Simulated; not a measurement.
# RbH (model cell, started as NiAs type): phonons and vibrational spectra, part 2 of 3

Task: relax RbH (model cell, started as NiAs type), then find its harmonic phonons.

DFT PBEsol, scalar-relativistic, plane waves, PAW.

So far. Step 3 (Relaxation): Little changed from the start: no atom moved by 0.005 Å and no cell edge by 0.1 %. The relaxed cell has a = 4.072, c = 7.236 Å (conventional setting).

The structure was built from a prototype and need not be the compound's stable phase.

## Step 4: Tight relaxation

Phonons need a cell at rest on their own settings, so the relaxation is repeated with tight tolerances on forces and stress, using the mesh and the filling of the phonon run that follows.

input.yaml

```yaml
crystal:
  lattice:
    - [4.071905988, 0.0, 0.0]
    - [-2.035952994, 3.5263740275, 0.0]
    - [0.0, 0.0, 7.2361707395]
  atoms:
    - { symbol: Rb, position: [0.0, 0.0, 0.0] }
    - { symbol: Rb, position: [0.0, 0.0, 0.5] }
    - { symbol: H, position: [0.3333333333, 0.6666666667, 0.25] }
    - { symbol: H, position: [0.6666666667, 0.3333333333, 0.75] }
kpoints:
  mp_grid: { grid: [6, 6, 4] }
hamiltonian:
  xc: pbesol
scf:
  occupations: { method: fixed }
output:
  forces: true
  stress: true
  eigenvalues: true
  write_density: true
  write_potential: true
  elf: true
  volumetric_format: npy
relax:
  adjacent_minimum: "off"
  f_tol: 0.001
  max_steps: 60
  cell: { stress_tol: 0.01 }
```

On the command line:

```bash
dft run input.yaml --threads 4 --pin off --max-ram 7168MiB --backend cpu --events-out ev --progress --plain --runs-dir out
```

Numbers of over 12 decimals in the logs are rounded to 6 here.

What it wrote:

```text
[...]
Crystal: 4 atoms, lattice volume = 103.905 Å³
Basis set: ecut = 420 eV, 2005 PW (Γ), exchange–correlation on 60×60×100 points (8 copies of the dense FFT grid, shifted against one another)
Bands: 14, of which v1, the nominal top of the filled ones, is band 10 counted from 1 (9 counted from 0)
Symmetry: 24 space group operations
[...]
k-points: 21 of 144
[...]
--- Relaxed structure (1 steps of the walk, 1 accepted, 1 SCFs on fresh bases) ---
[...]
cell:  # Å, volume = 103.9046 Å³
    - [4.071906, 0.0, 0.0]
    - [-2.035953, 3.526374, 0.0]
    - [0.0, 0.0, 7.2361707395]
  atoms:
    - { symbol: Rb, position: [0.0, 0.0, 0.0] }
    - { symbol: Rb, position: [0.0, 0.0, 0.5] }
    - { symbol: H, position: [0.333333, 0.666667, 0.25] }
    - { symbol: H, position: [0.666667, 0.333333, 0.75] }
[key lines of the parts left out:]
SCF converged after 5 iterations
Free energy (F): -6465.819239 eV
Fermi energy:    2.526674 eV
P = ⅓ Tr σ = -0.0010 GPa (-0.010 kbar)
```

The job ended after 0.64 s (4 threads of AMD EPYC 9R45, shared host; peak memory 0.43 GiB; 1.9 s of CPU time).

Little changed from the start: no atom moved by 0.005 Å and no cell edge by 0.1 %.

Valence density in the ac plane at fractional y = 0.000, with atoms of Rb within 0.2 Å of it. It is the smooth field of the valence electrons, not physical close to the nuclei.

Ten even steps from '_' (0.0 e/Å³) to '@' (2.0 e/Å³), each cell a mean:
```
%%@@##--____________..==@@@@
@@%%++::____________..--**@@
++==::________________..::==
....______________________..
____________________________
____________________________
____________________________
____________________________
--::..__________________::--
%%##==..______________::++##
@@@@##--____________..==%%@@
++@@%%==..__________..++@@%%
##@@%%--____________..==@@@@
@@%%++::____________..::**@@
++==::..______________..--==
....______________________..
____________________________
____________________________
____________________________
____________________________
----..__________________::--
%%##--..______________::++##
@@@@##--____________..==%%@@
++@@%%==..__________..++@@%%
```
Columns run along a (4.1 Å), rows up along c (7.2 Å). Atoms in or near the plane, at fractional coordinates: Rb at (0.00, 0.00), Rb at (0.00, 0.50).

Electrostatic potential energy in the ac plane at fractional y = 0.000, with atoms of Rb within 0.2 Å of it. With pseudopotentials it is smooth inside the atoms' cores, unlike the true potential.

Values in eV, 24 rows by 14 columns, each cell a mean:
```
-116 -102  -43  -12    0    3    5    5    5    3   -3  -17  -68 -108
 -77  -57  -21   -5    2    4    5    6    5    4    0   -8  -34  -64
 -19  -13   -4    0    4    5    6    6    6    5    3   -1   -8  -15
  -3   -1    1    3    5    6    7    7    7    6    5    3    0   -2
   3    3    4    5    6    7    7    7    7    7    6    5    4    3
   4    4    5    6    7    7    8    8    8    7    6    5    4    4
   3    4    4    5    6    7    7    8    7    7    6    5    4    3
   0    1    3    4    6    7    7    7    7    6    5    4    2    0
 -10   -7   -2    2    4    6    6    7    6    5    4    1   -4   -8
 -53  -39  -14   -3    3    5    6    6    5    4    1   -5  -23  -44
-107  -88  -35   -9    1    4    5    5    5    3   -2  -13  -56  -96
-118 -116  -53  -15    0    3    5    5    4    3   -4  -21  -82 -117
-117 -105  -45  -12    0    3    5    5    5    3   -3  -17  -71 -111
 -72  -53  -19   -5    2    4    6    6    5    4    0   -7  -32  -60
 -21  -15   -5    0    4    5    6    6    6    5    3   -1   -9  -18
  -2   -1    2    4    5    6    7    7    7    6    5    3    0   -1
   2    3    4    5    6    7    7    7    7    7    6    5    3    3
   4    4    5    6    7    7    8    8    7    7    6    5    4    4
   3    3    4    5    6    7    7    8    7    7    6    5    4    3
   0    1    3    4    6    7    7    7    7    6    5    4    2    1
 -12   -8   -2    1    4    6    6    7    6    5    3    1   -5   -9
 -49  -36  -13   -3    3    5    6    6    5    4    1   -5  -21  -40
-112  -91  -37  -10    1    4    5    5    5    3   -2  -14  -59  -99
-118 -115  -53  -14    0    3    5    5    4    3   -4  -21  -82 -116
```
Columns run along a (4.1 Å; values clipped at the 3rd and 97th percentile), rows up along c (7.2 Å). Atoms in or near the plane, at fractional coordinates: Rb at (0.00, 0.00), Rb at (0.00, 0.50).

ELF in the ac plane at fractional y = 0.000, with atoms of Rb within 0.2 Å of it. It is the smooth field of the valence electrons, not physical close to the nuclei.

Ten even steps from '0' (0.01) to '9' (0.94), each cell a mean:
```
25985100027984
78983000015898
99751011002689
76410145200256
11001389620001
00002699840000
00001489730000
54200157410135
88630012101478
89872000004898
47985100017986
04896100027972
25985100027984
88983000015898
99851011002689
76310145200156
21001389620011
00002699840000
00001489730000
54200157410134
88630012101478
89872000004799
46985100027986
04896100027972
```
Columns run along a (4.1 Å), rows up along c (7.2 Å). Atoms in or near the plane, at fractional coordinates: Rb at (0.00, 0.00), Rb at (0.00, 0.50).

The forces vanish by symmetry and the pressure is -0.001 GPa, within the tolerances set. The cell now holds 25.98 Å³/atom.

## Step 5: Linear response at the zone centre

The zone centre comes first: it holds the modes that light can see, as far as symmetry allows. The response to a homogeneous field gives the Born charges and the dielectric tensor, and its change with displacement the Raman tensors.

input.yaml, the sections that differ from step 4:

```yaml
output:
  eigenvalues: true
phonons:
  method: dfpt
  dielectric: true
  rigid_motions: translations
  raman: true
# crystal, kpoints, hamiltonian, scf: as in step 4
# relax: removed
```

What it wrote:

```text
[...]
Crystal: 4 atoms, lattice volume = 103.905 Å³
Basis set: ecut = 420 eV, 2005 PW (Γ), exchange–correlation on 60×60×100 points (8 copies of the dense FFT grid, shifted against one another)
Bands: 14, of which v1, the nominal top of the filled ones, is band 10 counted from 1 (9 counted from 0)
Symmetry: 24 space group operations
k-points: 47 of 144 (irreducible under 2 space group operations, time reversal used)
[...]
SCF iter   1: F=—  HF=-6465.826202 eV  |F-HF|=—  |Δ(HF+E_count)|=         —  Δρ=4.68e-3  dr2=2.34e-2  ethr=1.77e-3  ⟨swp⟩=5.5  Hψ=3366  notcnv=0  defer=85
[...]
SCF iter   7: F=-6465.819239 eV  HF=-6465.819239 eV  |F-HF|=7.28e-11  |Δ(HF+E_count)|=   3.88e-9  Δρ=2.01e-7  dr2=4.15e-11  ethr=1.00e-12  ⟨swp⟩=10.9  Hψ=5018  notcnv=0
SCF 1 converged in 7 iterations: F = -6465.819239 eV  dr2 = 4.15e-11
[...]
DFPT response loops at Γ: preconditioner auto → Resta (q_TF=auto, 2.073 Å⁻¹)  ε∞=4.7 (no band partly filled); β = 1.00, the filter's whole step (`scf.mixing.beta` (0.50) is not read by the response loops at its default; to damp them type it under 1.00, their step now; it binds the ground state too); Broyden in place of MSR1
── the response to a field inside a basis, on 10×10×6 k-points: an SCF that follows is theirs, and a resumed run solves both again ──
Bands: 11, of which v1, the nominal top of the filled ones, is band 10 counted from 1 (9 counted from 0)
k-points: 90
[...]
Eigensolver: Dense (90 Hₖ)
SCF iter   1: F=—  HF=-6465.817966 eV  |F-HF|=—  |Δ(HF+E_count)|=         —  Δρ=1.06e-4  dr2=3.29e-6  ethr=1.00e-1
[...]
SCF iter   5: F=-6465.817968 eV  HF=-6465.817968 eV  |F-HF|=7.00e-11  |Δ(HF+E_count)|=  6.81e-10  Δρ=1.31e-7  dr2=2.71e-11  ethr=1.60e-12
SCF 1 converged in 5 iterations: F = -6465.817968 eV  dr2 = 2.71e-11
[...]
SCF converged after 7 iterations
Free energy (F): -6465.819239 eV
[...]
Internal energy: -6465.819239 eV  (E = F + TS)
E sigma→0 (E₀):  -6465.819239 eV
Fermi energy:    2.526675 eV
[...]
--- Band table (eV; the first three rows and the last of 47) ---
  k-point 0: bands = [... 6 lower, -7.5298, -7.4248, 0.4605, 2.3272, 5.3027, 7.5492, 8.8873, 8.8873]
  k-point 1: bands = [... 6 lower, -7.5444, -7.5444, 0.6841, 1.9486, 5.8121, 7.4958, 9.0169, 9.0169]
  k-point 2: bands = [... 6 lower, -7.5793, -7.5793, 1.2559, 1.2559, 6.8110, 6.8110, 9.3718, 9.3718]
  k-point 46: bands = [... 6 lower, -7.7284, -7.5048, 1.8992, 2.2216, 5.9840, 6.7317, 7.9471, 8.1377]
--- Phonons (Γ-DFPT): 4 representative perturbations + reference, on 47 of 144 k-points (Σ response iterations 12) ---
  k mesh reduced under 2 symmetry operations, with k and −k counted as one. Each operation leaves every solved perturbation unchanged. A smaller set is not considered because the run solves the response to a homogeneous field
  ASR residual: 2.599e-4 → 0.000e0 eV/Å²; symmetrization residual: 2.572e-7 eV/Å²
  ASR residual per site (eV/Å²): 2.60e-4 2.60e-4 5.56e-6 5.56e-6
  Γ frequencies (cm⁻¹): 0.00 0.00 0.00 36.14 36.14 106.98 412.77 412.77 451.71 472.85 472.85 737.94
  ε∞ (high-frequency dielectric tensor):
        2.948854     0.000000    -0.000000
        0.000000     2.948854     0.000000
       -0.000000     0.000000     2.983142
  ε⁰ (static dielectric tensor: ions relaxed, cell fixed):
        8.820813     0.000000     0.000000
        0.000000     8.820813     0.000000
        0.000000     0.000000     8.022458
  ε⁰ − ε∞ (ionic part):
        5.871960     0.000000     0.000000
        0.000000     5.871960     0.000000
        0.000000     0.000000     5.039316
  softest optical mode at Γ: 36.14 cm⁻¹; the repairs (sum rule, projections) moved no ω² at Γ by more than (1.53 cm⁻¹)²
  Born effective charges Z* (e; rows j = field, columns β = displacement):
    site 0:
         1.02583    0.00000   -0.00000
         0.00000    1.02583   -0.00000
         0.00000   -0.00000    1.03998
    site 1:
         1.02583   -0.00000   -0.00000
        -0.00000    1.02583    0.00000
        -0.00000    0.00000    1.03998
    site 2:
        -1.02583    0.00000    0.00000
        -0.00000   -1.02583   -0.00000
        -0.00000   -0.00000   -1.03998
    site 3:
        -1.02583    0.00000    0.00000
        -0.00000   -1.02583   -0.00000
        -0.00000   -0.00000   -1.03998
  Z* charge neutrality: 6.374e-4 e pre-enforcement
  solved inside a basis spanned on kpoints, on 10×10×6 k-points transformed towards the longest dipole: ε∞ is read to err by 6.3e-3, Z* by 9.8e-3 e (field_mesh: kpoints solves on kpoints); Z* is corrected for what the basis lacks
  Raman tensors (in the event stream and the table raman_tensors.tsv): an entry may err by 1.8e-3 Å², one of the second-order susceptibility by 2.9e-19 pm/V (basis, points and sum rule); their sum over the sites missed zero by 3.035e-19 Å² ahead of its enforcement
  optical modes at Γ without the LO–TO term, one row a degenerate level:
      ω (cm⁻¹)  modes    IR ((D/Å)²/amu)  static Raman (Å⁴/amu)  depolarisation
         36.14      2             0.0000                 0.0000               —
        106.98      1             0.0000                 0.0000               —
        412.77      2            97.4784                 0.0000               —
        451.71      1            50.0923                 0.0000               —
        472.85      2             0.0000                 4.4489           0.750
        737.94      1             0.0000                 0.0000               —
  optical modes at Γ + LO–TO along q̂ = [1.0000, 0.0000, 0.0000]:
      ω (cm⁻¹)  modes    IR ((D/Å)²/amu)  static Raman (Å⁴/amu)  depolarisation
         36.14      2             0.0000                 0.0000               —
        106.98      1             0.0000                 0.0000               —
        412.77      1            48.7392                 0.0000               —
        451.71      1            50.0923                 0.0000               —
        472.85      2             0.0000                 4.4489           0.750
        713.90      1            48.7392                 0.0000               —
        737.94      1             0.0000                 0.0000               —
  optical modes at Γ + LO–TO along q̂ = [0.0000, 1.0000, 0.0000]:
      ω (cm⁻¹)  modes    IR ((D/Å)²/amu)  static Raman (Å⁴/amu)  depolarisation
         36.14      2             0.0000                 0.0000               —
        106.98      1             0.0000                 0.0000               —
        412.77      1            48.7392                 0.0000               —
        451.71      1            50.0923                 0.0000               —
        472.85      2             0.0000                 4.4489           0.750
        713.90      1            48.7392                 0.0000               —
        737.94      1             0.0000                 0.0000               —
  optical modes at Γ + LO–TO along q̂ = [0.0000, 0.0000, 1.0000]:
      ω (cm⁻¹)  modes    IR ((D/Å)²/amu)  static Raman (Å⁴/amu)  depolarisation
         36.14      2             0.0000                 0.0000               —
        106.98      1             0.0000                 0.0000               —
        412.77      2            97.4784                 0.0000               —
        472.85      2             0.0000                 4.4489           0.750
        737.94      1             0.0000                 0.0000               —
        740.76      1            50.0923                 0.0000               —
```

Wall time 41 s (4 threads); peak memory 1.1 GiB; 2.6 min of CPU time.

Numbers from this step:

| Item | Value |
| --- | --- |
| sum-rule residual before enforcement | 2.60e-4 eV/Å² |
| miss of the charge sum rule | 6.37e-4 e |
| estimated error of the dielectric tensor | 0.006276 |
| estimated error of the Born charges | 0.009823 e |
| point group | 6/mmm |
| highest optical mode at the zone centre (no LO-TO term) | 737.9 cm⁻¹ |
| lowest optical zone-centre mode | 36.14 cm⁻¹ |
| mean high-frequency dielectric constant | 2.960 |
| largest Born charge (third of the trace) | 1.031 e |
| mean static dielectric constant | 8.555 |
| top of the zone-centre spectrum with the field | 740.8 cm⁻¹ |

Without the LO-TO term. Patterns of degenerate modes are one choice out of their space. The modes at Γ (shares of kinetic energy by element, %):

```
mode  frequency (cm⁻¹)  symmetry  Rb %  H %
   1               0.0  acoustic    99    1
   2               0.0  acoustic    99    1
   3               0.0  acoustic    99    1
   4              36.1       E2u   100    0
   5              36.1       E2u   100    0
   6             107.0       B2u   100    0
   7             412.8       E1u     1   99
   8             412.8       E1u     1   99
   9             451.7       A2u     1   99
  10             472.9       E2g     0  100
  11             472.9       E2g     0  100
  12             737.9       B1g     0  100
```

Displacements in mode 4 (36.1 cm⁻¹), the largest set to 1:
```
Rb1  0.06 -1.00  0.00
Rb2 -0.06  1.00  0.00
H3   0.00  0.00  0.00
H4   0.00  0.00  0.00
```

Displacements in mode 11 (472.9 cm⁻¹), the largest set to 1:
```
Rb1  0.00  0.00  0.00
Rb2  0.00  0.00  0.00
H3   0.00  1.00  0.00
H4   0.00 -1.00  0.00
```

Optical modes at the zone centre, without and with the macroscopic field of the longitudinal modes; each column is sorted by frequency, so a row need not hold one and the same mode. Modes with and without the field, by row:

```
rank among optical modes  no field (cm⁻¹)  q along (1, 0, 0) (cm⁻¹)  q along (0, 0, 1) (cm⁻¹)
                       1             36.1                      36.1                      36.1
                       2             36.1                      36.1                      36.1
                       3              107                       107                       107
                       4            412.8                     412.8                     412.8
                       5            412.8                     451.7                     412.8
                       6            451.7                     472.9                     472.9
                       7            472.9                     472.9                     472.9
                       8            472.9                     713.9                     737.9
                       9            737.9                     737.9                     740.8
```

Born charge (rows field, columns displacement) (e), principal values of the symmetric part by kind of site:

```
atom  atoms with these values    low  middle   high   mean
 Rb1                        2   1.03    1.03   1.04   1.03
  H3                        2  -1.04   -1.03  -1.03  -1.03
```

In full for Rb1:

```
1.03 0.00 0.00
0.00 1.03 0.00
0.00 0.00 1.04
```

High-frequency dielectric tensor:

```
2.95 0.00 0.00
0.00 2.95 0.00
0.00 0.00 2.98
```

Static dielectric tensor (ions relaxed, fixed cell):

```
8.82 0.00 0.00
0.00 8.82 0.00
0.00 0.00 8.02
```

Transverse modes. Infrared lines, with heights relative to the strongest:

```
position (cm⁻¹)  label  relative intensity
             36    E2u                 0.0
            107    B2u                 0.0
            413    E1u                 100
            452    A2u                  51
            473    E2g                 0.0
            738    B1g                 0.0
```

Activity x (w_L - w)^4 (n + 1)/w, 532 nm, 300 K; modes without the macroscopic field alone. Raman lines, with heights relative to the strongest:

```
position (cm⁻¹)  label  relative intensity
             36    E2u                 0.0
            107    B2u                 0.0
            413    E1u                 0.0
            452    A2u                 0.0
            473    E2g                 100
            738    B1g                 0.0
```

Before it was imposed, the acoustic sum rule was missed by 2.6e-4 eV/Å² and the charge sum rule by 6.4e-4 e. Small misses are needed for a sound result but don't prove that mesh and cutoff are converged. The lowest optical mode is real, 36.1 cm⁻¹.

[end of part 2 of 3]

[Logs are printed without paths, hosts, clocks, repeated set-up lines and the standing remarks that a program may print on its own settings, such as how far it seeks lower states.]

[Hosts, paths, dates, database ids (printed as entryN), source tags and the programs' standing remarks are cut or masked in the printed files.]
